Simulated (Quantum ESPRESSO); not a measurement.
# H on fcc sites of Al(111), stepped through the coverage, part 7 of 8

Wanted: a table for H on fcc sites of Al(111) against the coverage, and what can be fitted to it.

Quantum ESPRESSO 7.5; plane-wave DFT, PBE, GBRV ultrasoft pseudopotentials.

So far. Step 7 (Relaxing the ions, 0.1111 ML): The relaxation lowers the energy by 4 meV an atom. On the free atoms the largest force ends at 0.036 eV/Å. Step 8 (Ground state, 0.1111 ML): Inside the slab this potential holds the local part of the pseudopotentials, which can be repulsive at the nuclei; only its value in the vacuum has a meaning of its own.

## Step 9: Relaxing the ions, 0.75 ML (continued)

Step by step:

```
step  energy less that of the first step (eV)  largest force (eV/Å)
   1                                   0.0000                0.9718
   2                                  -0.0856                0.7653
   3                                  -0.1600                0.5403
   4                                  -0.2299                0.2290
   5                                  -0.2483                0.1334
   6                                  -0.2498                0.1195
   7                                  -0.2514                0.0971
   8                                  -0.2533                0.0625
   9                                  -0.2552                0.0607
  10                                  -0.2560                0.0667
  11                                  -0.2563                0.0627
  12                                  -0.2567                0.0549
  13                                  -0.2574                0.0494
  14                                  -0.2583                0.0406
```

The atoms that moved most (Å):

```
atom      dx      dy      dz  length
 H15  -0.025  -0.015   0.112   0.116
 H13   0.025  -0.015   0.112   0.116
 H14   0.000   0.029   0.112   0.116
Al10  -0.046   0.027  -0.074   0.091
 Al9   0.000  -0.053  -0.074   0.091
Al12   0.046   0.027  -0.074   0.091
Al11   0.000   0.000  -0.062   0.062
```

The relaxation lowers the energy by 17 meV an atom. On the free atoms the largest force ends at 0.041 eV/Å.

This step gave:

| Item | Value |
| --- | --- |
| free energy | -1138.9403 eV |
| Fermi energy | 0.6656 eV |

## Step 10: Ground state, 0.75 ML

m7.esm.in reads:

```
&control
  prefix = 'm7.esm'
  outdir = './out'
  pseudo_dir = './pseudo'
  calculation = 'scf'
  tprnfor = .true.
/
&system
  ibrav = 0
  nat = 15
  ntyp = 2
  ecutwfc = 40
  ecutrho = 200
  occupations = 'smearing'
  smearing = 'mv'
  degauss = 0.02
  assume_isolated = 'esm'
  esm_bc = 'bc1'
/
&electrons
  conv_thr = 1e-07
  mixing_beta = 0.25
  electron_maxstep = 160
  mixing_mode = 'local-TF'
  mixing_ndim = 12
/
ATOMIC_SPECIES
  Al  26.9815  al_pbe_v1.uspp.F.UPF
  H   1.0080  h_pbe_v1.4.uspp.F.UPF
CELL_PARAMETERS angstrom
  5.71278582737038 0.00000000000000 0.00000000000000
  2.85639291368519 4.94741765288245 0.00000000000000
  0.00000000000000 0.00000000000000 19.40094319089105
ATOMIC_POSITIONS crystal
  Al  0.000000000000 0.500000000000 -0.143018355600
  Al  0.500000000000 0.000000000000 -0.143018355600
  Al  0.500000000000 0.500000000000 -0.143018355600
  Al  0.000000000000 0.000000000000 -0.143018355600
  Al  0.166666666700 0.666666666700 -0.022805898600
  Al  0.666666666700 0.166666666700 -0.022805898600
  Al  0.666666666700 0.666666666700 -0.022805898600
  Al  0.166666666700 0.166666666700 -0.022805898600
  Al  0.838713061400 0.322573877000 0.093604664600
  Al  0.322573877000 0.838713061400 0.093604664600
  Al  0.333333333300 0.333333333300 0.094188119700
  Al  0.838713061400 0.838713061400 0.093604664600
  H   0.005887014500 0.497056492700 0.143018355600
  H   0.497056492700 0.005887014500 0.143018355600
  H   0.497056492700 0.497056492700 0.143018355600
K_POINTS automatic
  5 5 1 0 0 0
```

The run is started by

```bash
OMP_NUM_THREADS=1 mpirun -n 4 pw.x -nk 2 -in m7.esm.in > m7.esm.out
```

Log:

```text
[banner, memory and clock lines left out]
Program PWSCF v.7.5 starts
[...]
Message from routine setup:
[...]
number of electrons       =        39.00
     number of Kohn-Sham states=           24
     kinetic-energy cutoff     =      40.0000  Ry
     charge density cutoff     =     200.0000  Ry
[...]
number of k points=     5  Marzari-Vanderbilt smearing, width (Ry)=  0.0200
[...]
Dense  grid:   176799 G-vectors     FFT dimensions: (  50,  50, 180)
[...]
negative rho (up, down):  3.954E-04 0.000E+00
     Starting wfcs are   51 randomized atomic wfcs
[...]
negative rho (up, down):  8.000E-06 0.000E+00
[...]
estimated scf accuracy    <       0.55818337 Ry
[...]
negative rho (up, down):  5.658E-03 0.000E+00
[...]
estimated scf accuracy    <       0.45944075 Ry
[...]
estimated scf accuracy    <       0.10402099 Ry
[...]
negative rho (up, down):  8.528E-05 0.000E+00
[...]
estimated scf accuracy    <       0.08106981 Ry
[...]
estimated scf accuracy    <       0.02951799 Ry
[...]
estimated scf accuracy    <       0.03240906 Ry
[...]
negative rho (up, down):  1.112E-04 0.000E+00
[...]
estimated scf accuracy    <       0.05545312 Ry
[...]
negative rho (up, down):  7.675E-04 0.000E+00
[...]
estimated scf accuracy    <       0.22952411 Ry
[...]
negative rho (up, down):  2.678E-03 0.000E+00
[...]
estimated scf accuracy    <       0.21535469 Ry
[...]
negative rho (up, down):  5.066E-04 0.000E+00
[...]
estimated scf accuracy    <       0.12376663 Ry
[...]
negative rho (up, down):  6.483E-04 0.000E+00
[...]
estimated scf accuracy    <       0.06678904 Ry
[...]
negative rho (up, down):  5.629E-03 0.000E+00
[...]
estimated scf accuracy    <       0.06196374 Ry
[...]
negative rho (up, down):  3.158E-04 0.000E+00
[...]
estimated scf accuracy    <       0.00187947 Ry
[...]
negative rho (up, down):  2.956E-04 0.000E+00
[...]
estimated scf accuracy    <       0.00001088 Ry
[...]
negative rho (up, down):  3.914E-04 0.000E+00
[...]
estimated scf accuracy    <       0.00011105 Ry
[...]
negative rho (up, down):  4.333E-04 0.000E+00
[...]
estimated scf accuracy    <       0.00004587 Ry
[...]
negative rho (up, down):  4.269E-04 0.000E+00
[...]
estimated scf accuracy    <       0.00004921 Ry
[...]
negative rho (up, down):  4.835E-04 0.000E+00
[...]
estimated scf accuracy    <       0.00000046 Ry
[...]
negative rho (up, down):  5.039E-04 0.000E+00
[...]
estimated scf accuracy    <       0.00000029 Ry
[...]
negative rho (up, down):  5.033E-04 0.000E+00
[...]
estimated scf accuracy    <       0.00002153 Ry
[...]
negative rho (up, down):  4.814E-04 0.000E+00
[...]
estimated scf accuracy    <       0.00000841 Ry
[...]
negative rho (up, down):  4.733E-04 0.000E+00
[...]
the Fermi energy is    -3.7637 ev
!    total energy              =     -83.71052399 Ry
     estimated scf accuracy    <       0.00000006 Ry
     smearing contrib. (-TS)   =       0.00057079 Ry
     internal energy E=F+TS    =     -83.71109478 Ry
[...]
one-electron contribution =     895.90188084 Ry
     hartree contribution      =    -445.46948265 Ry
     xc contribution           =     -53.21976869 Ry
     ewald contribution        =    -480.92372428 Ry
     convergence has been achieved in  52 iterations
     negative rho (up, down):  4.733E-04 0.000E+00
[...]
Total force =     0.016170     Total SCF correction =     0.000407
[...]
```

It took 1.9 min on 4 MPI ranks of Arm Neoverse V1, shared host; peak memory 0.63 GiB; 7.5 min of CPU time.

Numbers from this step:

* free energy: -1138.9397 eV
* Fermi energy: -3.764 eV
* vacuum line at the lower end of the cell, over the Fermi level: 3.898 eV
* vacuum line at the upper end of the cell, over the Fermi level: 3.630 eV

Inside the slab this potential holds the local part of the pseudopotentials, which can be repulsive at the nuclei; only its value in the vacuum has a meaning of its own.

## Step 11: Relaxation with pw.x, 1 ML

System of this step: Al(111), 3 layers, 1 sites a cell, 1 H on fcc sites. The cell holds 4 atoms: 3 Al and 1 H. Cell: a = 2.856 Å, b = 2.856 Å, c = 19.401 Å, α = 90.0°, β = 90.0°, γ = 60.0°. It derives from Al. Vacuum lies along c.

m8.relax.in reads:

```
&control
  prefix = 'm8.relax'
  outdir = './out'
  pseudo_dir = './pseudo'
  nstep = 70
  forc_conv_thr = 0.0015
  calculation = 'relax'
/
&system
  ibrav = 0
  nat = 4
  ntyp = 2
  ecutwfc = 40
  ecutrho = 200
  occupations = 'smearing'
  smearing = 'mv'
  degauss = 0.02
/
&electrons
  conv_thr = 1e-07
  mixing_beta = 0.3
  electron_maxstep = 120
  mixing_mode = 'local-TF'
/
&ions
/
ATOMIC_SPECIES
  Al  26.9815  al_pbe_v1.uspp.F.UPF
  H   1.0080  h_pbe_v1.4.uspp.F.UPF
CELL_PARAMETERS angstrom
  2.85639291368519 0.00000000000000 0.00000000000000
  1.42819645684260 2.47370882644123 0.00000000000000
  0.00000000000000 0.00000000000000 19.40094319089105
ATOMIC_POSITIONS crystal
  Al  0.000000000000 0.000000000000 0.359876193033 0 0 0
  Al  0.333333333400 0.333333333400 0.480088649967 0 0 0
  Al  0.666666666700 0.666666666700 0.600301106901
  H   0.000000000000 0.000000000000 0.640123806967
K_POINTS automatic
  9 9 1 0 0 0
```

The run is started by

```bash
OMP_NUM_THREADS=1 mpirun -n 4 pw.x -nk 4 -in m8.relax.in > m8.relax.out
```

Log:

```text
[banner, memory and clock lines left out]
Program PWSCF v.7.5 starts
[...]
Message from routine setup:
[...]
number of electrons       =        10.00
     number of Kohn-Sham states=            9
     kinetic-energy cutoff     =      40.0000  Ry
     charge density cutoff     =     200.0000  Ry
[...]
number of k points=    12  Marzari-Vanderbilt smearing, width (Ry)=  0.0200
[...]
Dense  grid:    44085 G-vectors     FFT dimensions: (  25,  25, 180)
[...]
negative rho (up, down):  1.057E-04 0.000E+00
     Starting wfcs are   13 randomized atomic wfcs
[...]
negative rho (up, down):  1.353E-06 0.000E+00
[...]
estimated scf accuracy    <       0.22304284 Ry
[...]
negative rho (up, down):  1.143E-04 0.000E+00
[...]
estimated scf accuracy    <       0.15740178 Ry
[...]
estimated scf accuracy    <       0.02061378 Ry
[...]
negative rho (up, down):  1.134E-05 0.000E+00
[...]
estimated scf accuracy    <       0.01838990 Ry
[...]
negative rho (up, down):  1.750E-05 0.000E+00
[...]
estimated scf accuracy    <       0.00645420 Ry
[...]
estimated scf accuracy    <       0.00308039 Ry
[...]
negative rho (up, down):  1.819E-03 0.000E+00
[...]
estimated scf accuracy    <       0.00141389 Ry
[...]
negative rho (up, down):  5.794E-03 0.000E+00
[...]
estimated scf accuracy    <       0.00142566 Ry
[...]
negative rho (up, down):  4.622E-03 0.000E+00
[...]
estimated scf accuracy    <       0.00030373 Ry
[...]
negative rho (up, down):  6.026E-04 0.000E+00
[...]
estimated scf accuracy    <       0.00011452 Ry
[...]
negative rho (up, down):  6.128E-04 0.000E+00
[...]
estimated scf accuracy    <       0.00001358 Ry
[...]
negative rho (up, down):  1.270E-04 0.000E+00
[...]
estimated scf accuracy    <       0.00000397 Ry
[...]
negative rho (up, down):  1.435E-04 0.000E+00
[...]
estimated scf accuracy    <       0.00000035 Ry
[...]
negative rho (up, down):  1.281E-04 0.000E+00
[...]
estimated scf accuracy    <       0.00000013 Ry
[...]
negative rho (up, down):  1.142E-04 0.000E+00
[...]
the Fermi energy is     0.8386 ev
!    total energy              =     -21.20597903 Ry
     estimated scf accuracy    <       0.00000008 Ry
     smearing contrib. (-TS)   =      -0.00020964 Ry
     internal energy E=F+TS    =     -21.20576940 Ry
[...]
one-electron contribution =    -109.18371181 Ry
     hartree contribution      =      56.90387500 Ry
     xc contribution           =     -13.51508975 Ry
     ewald contribution        =      44.58915716 Ry
     convergence has been achieved in  15 iterations
     negative rho (up, down):  1.142E-04 0.000E+00
[...]
Total force =     0.045339     Total SCF correction =     0.000280
[...]
negative rho (up, down):  1.145E-04 0.000E+00
[...]
negative rho (up, down):  1.147E-04 0.000E+00
[...]
estimated scf accuracy    <       0.00013250 Ry
[...]
negative rho (up, down):  1.172E-04 0.000E+00
[...]
estimated scf accuracy    <       0.00007149 Ry
[...]
negative rho (up, down):  1.177E-04 0.000E+00
[...]
estimated scf accuracy    <       0.00000480 Ry
[...]
negative rho (up, down):  1.200E-04 0.000E+00
[...]
estimated scf accuracy    <       0.00000227 Ry
[...]
negative rho (up, down):  1.196E-04 0.000E+00
[...]
estimated scf accuracy    <       0.00000038 Ry
[...]
negative rho (up, down):  1.183E-04 0.000E+00
[...]
estimated scf accuracy    <       0.00000019 Ry
[...]
negative rho (up, down):  1.139E-04 0.000E+00
[...]
the Fermi energy is     0.8248 ev
!    total energy              =     -21.20787850 Ry
     estimated scf accuracy    <       0.00000006 Ry
     smearing contrib. (-TS)   =      -0.00011045 Ry
     internal energy E=F+TS    =     -21.20776805 Ry
[...]
one-electron contribution =    -109.43108023 Ry
     hartree contribution      =      57.02776620 Ry
     xc contribution           =     -13.51447120 Ry
     ewald contribution        =      44.71001718 Ry
     convergence has been achieved in   7 iterations
     negative rho (up, down):  1.139E-04 0.000E+00
[...]
Total force =     0.038395     Total SCF correction =     0.000273
[...]
WARNING: bfgs curvature condition failed, Theta= 0.945
[...]
negative rho (up, down):  1.134E-04 0.000E+00
[...]
negative rho (up, down):  1.167E-04 0.000E+00
[...]
estimated scf accuracy    <       0.00011102 Ry
[...]
negative rho (up, down):  1.281E-04 0.000E+00
[...]
estimated scf accuracy    <       0.00005979 Ry
[...]
negative rho (up, down):  1.278E-04 0.000E+00
[...]
estimated scf accuracy    <       0.00000592 Ry
[...]
negative rho (up, down):  1.319E-04 0.000E+00
[...]
estimated scf accuracy    <       0.00000267 Ry
[...]
negative rho (up, down):  1.283E-04 0.000E+00
[...]
estimated scf accuracy    <       0.00000055 Ry
[...]
negative rho (up, down):  1.212E-04 0.000E+00
[...]
estimated scf accuracy    <       0.00000018 Ry
[...]
negative rho (up, down):  1.205E-04 0.000E+00
[...]
estimated scf accuracy    <       0.00000006 Ry
[...]
negative rho (up, down):  1.154E-04 0.000E+00
[...]
estimated scf accuracy    <       0.00000004 Ry
[...]
negative rho (up, down):  1.121E-04 0.000E+00
[...]
the Fermi energy is     0.8074 ev
!    total energy              =     -21.20958661 Ry
     estimated scf accuracy    <          3.6E-09 Ry
     smearing contrib. (-TS)   =      -0.00002065 Ry
     internal energy E=F+TS    =     -21.20956596 Ry
[...]
one-electron contribution =    -109.69740095 Ry
     hartree contribution      =      57.15817245 Ry
     xc contribution           =     -13.51373827 Ry
     ewald contribution        =      44.84340081 Ry
     convergence has been achieved in   9 iterations
     negative rho (up, down):  1.121E-04 0.000E+00
[...]
Total force =     0.030362     Total SCF correction =     0.000061
[...]
negative rho (up, down):  1.104E-04 0.000E+00
[...]
negative rho (up, down):  1.156E-04 0.000E+00
[...]
estimated scf accuracy    <       0.00028278 Ry
[...]
negative rho (up, down):  1.351E-04 0.000E+00
[...]
estimated scf accuracy    <       0.00015081 Ry
[...]
negative rho (up, down):  1.357E-04 0.000E+00
[...]
estimated scf accuracy    <       0.00001285 Ry
[...]
negative rho (up, down):  1.415E-04 0.000E+00
[...]
estimated scf accuracy    <       0.00000525 Ry
[...]
negative rho (up, down):  1.325E-04 0.000E+00
[...]
estimated scf accuracy    <       0.00000110 Ry
[...]
negative rho (up, down):  1.215E-04 0.000E+00
[...]
estimated scf accuracy    <       0.00000022 Ry
[...]
negative rho (up, down):  1.205E-04 0.000E+00
[...]
estimated scf accuracy    <       0.00000011 Ry
[...]
negative rho (up, down):  1.131E-04 0.000E+00
[...]
estimated scf accuracy    <       0.00000006 Ry
[...]
negative rho (up, down):  1.086E-04 0.000E+00
[...]
the Fermi energy is     0.7787 ev
!    total energy              =     -21.21137090 Ry
     estimated scf accuracy    <       0.00000001 Ry
     smearing contrib. (-TS)   =       0.00007005 Ry
     internal energy E=F+TS    =     -21.21144095 Ry
[...]
one-electron contribution =    -110.09620001 Ry
     hartree contribution      =      57.35344130 Ry
     xc contribution           =     -13.51267191 Ry
     ewald contribution        =      45.04398967 Ry
     convergence has been achieved in   9 iterations
     negative rho (up, down):  1.086E-04 0.000E+00
[...]
Total force =     0.017652     Total SCF correction =     0.000113
[...]
negative rho (up, down):  1.083E-04 0.000E+00
[...]
negative rho (up, down):  1.204E-04 0.000E+00
[...]
estimated scf accuracy    <       0.00049991 Ry
[...]
negative rho (up, down):  1.663E-04 0.000E+00
[...]
estimated scf accuracy    <       0.00027197 Ry
[...]
negative rho (up, down):  1.655E-04 0.000E+00
[...]
estimated scf accuracy    <       0.00002460 Ry
[...]
negative rho (up, down):  1.764E-04 0.000E+00
[...]
estimated scf accuracy    <       0.00000985 Ry
[...]
negative rho (up, down):  1.499E-04 0.000E+00
[...]
estimated scf accuracy    <       0.00000216 Ry
[...]
negative rho (up, down):  1.304E-04 0.000E+00
[...]
estimated scf accuracy    <       0.00000028 Ry
[...]
negative rho (up, down):  1.265E-04 0.000E+00
[...]
estimated scf accuracy    <       0.00000014 Ry
[...]
negative rho (up, down):  1.118E-04 0.000E+00
[...]
estimated scf accuracy    <       0.00000006 Ry
[...]
negative rho (up, down):  1.098E-04 0.000E+00
[...]
estimated scf accuracy    <       0.00000002 Ry
[...]
negative rho (up, down):  1.060E-04 0.000E+00
[...]
estimated scf accuracy    <       0.00000001 Ry
[...]
negative rho (up, down):  1.064E-04 0.000E+00
[...]
the Fermi energy is     0.7332 ev
!    total energy              =     -21.21223160 Ry
     estimated scf accuracy    <          1.1E-09 Ry
     smearing contrib. (-TS)   =       0.00008151 Ry
     internal energy E=F+TS    =     -21.21231310 Ry
[...]
one-electron contribution =    -110.64690237 Ry
     hartree contribution      =      57.62148499 Ry
     xc contribution           =     -13.51134163 Ry
     ewald contribution        =      45.32444591 Ry
     convergence has been achieved in  11 iterations
     negative rho (up, down):  1.064E-04 0.000E+00
[...]
Total force =     0.001130     Total SCF correction =     0.000031
[...]
negative rho (up, down):  1.061E-04 0.000E+00
[...]
negative rho (up, down):  1.053E-04 0.000E+00
[...]
estimated scf accuracy    <       0.00000144 Ry
[...]
negative rho (up, down):  1.030E-04 0.000E+00
[...]
estimated scf accuracy    <       0.00000080 Ry
[...]
negative rho (up, down):  1.030E-04 0.000E+00
[...]
estimated scf accuracy    <       0.00000011 Ry
[...]
negative rho (up, down):  1.022E-04 0.000E+00
[...]
estimated scf accuracy    <       0.00000005 Ry
[...]
negative rho (up, down):  1.032E-04 0.000E+00
[...]
estimated scf accuracy    <       0.00000001 Ry
[...]
negative rho (up, down):  1.045E-04 0.000E+00
[...]
estimated scf accuracy    <          2.6E-09 Ry
[...]
negative rho (up, down):  1.062E-04 0.000E+00
[...]
the Fermi energy is     0.7359 ev
!    total energy              =     -21.21223490 Ry
     estimated scf accuracy    <          8.7E-10 Ry
     smearing contrib. (-TS)   =       0.00008457 Ry
     internal energy E=F+TS    =     -21.21231947 Ry
[...]
one-electron contribution =    -110.61789659 Ry
     hartree contribution      =      57.60751470 Ry
     xc contribution           =     -13.51145128 Ry
     ewald contribution        =      45.30951371 Ry
     convergence has been achieved in   7 iterations
     negative rho (up, down):  1.062E-04 0.000E+00
[...]
Total force =     0.000296     Total SCF correction =     0.000034
[...]
```

The job ended after 27 s (4 MPI ranks; peak memory 0.3 GiB; 1.8 min of CPU time).

Step by step:

```
step  energy less that of the first step (eV)  largest force (eV/Å)
   1                                   0.0000                0.9902
   2                                  -0.0258                0.8428
   3                                  -0.0491                0.6703
   4                                  -0.0734                0.3939
   5                                  -0.0851                0.0207
   6                                  -0.0851                0.0062
```

The atoms that moved most (Å):

```
atom     dx     dy      dz  length
 Al3  0.000  0.000  -0.121   0.121
  H4  0.000  0.000   0.072   0.072
```

The relaxed structure:

```cif
data_structure
_symmetry_space_group_name_H-M 'P 1'
_symmetry_Int_Tables_number 1
_cell_length_a 2.8564
_cell_length_b 2.8564
_cell_length_c 19.4009
_cell_angle_alpha 90.000
_cell_angle_beta 90.000
_cell_angle_gamma 60.000
_cell_volume 137.08
loop_
_atom_site_label
_atom_site_type_symbol
_atom_site_fract_x
_atom_site_fract_y
_atom_site_fract_z
_atom_site_occupancy
Al1 Al 0.00000 0.00000 0.35988 1
Al2 Al 0.33333 0.33333 0.48009 1
Al3 Al 0.66667 0.66667 0.59408 1
H4 H 0.00000 0.00000 0.64386 1
```

The relaxation lowers the energy by 21 meV an atom. On the free atoms the largest force ends at 0.006 eV/Å.

Read from the output:

```
free energy  : -288.6072 eV
Fermi energy : 0.7359 eV
```

(Part 7 of 8 ends here.)

[Logs are printed without paths, hosts, clocks, repeated set-up lines and the standing remarks that a program may print on its own settings, such as how far it seeks lower states.]

[Hosts, paths, dates, database ids (printed as entryN), source tags and the programs' standing remarks are cut or masked in the printed files.]

[Maps of the electrostatic potential energy from the unnamed code leave out the sawtooth potential of an applied field or a dipole correction, so their vacuum need not be flat; planar profiles and work functions include it.]
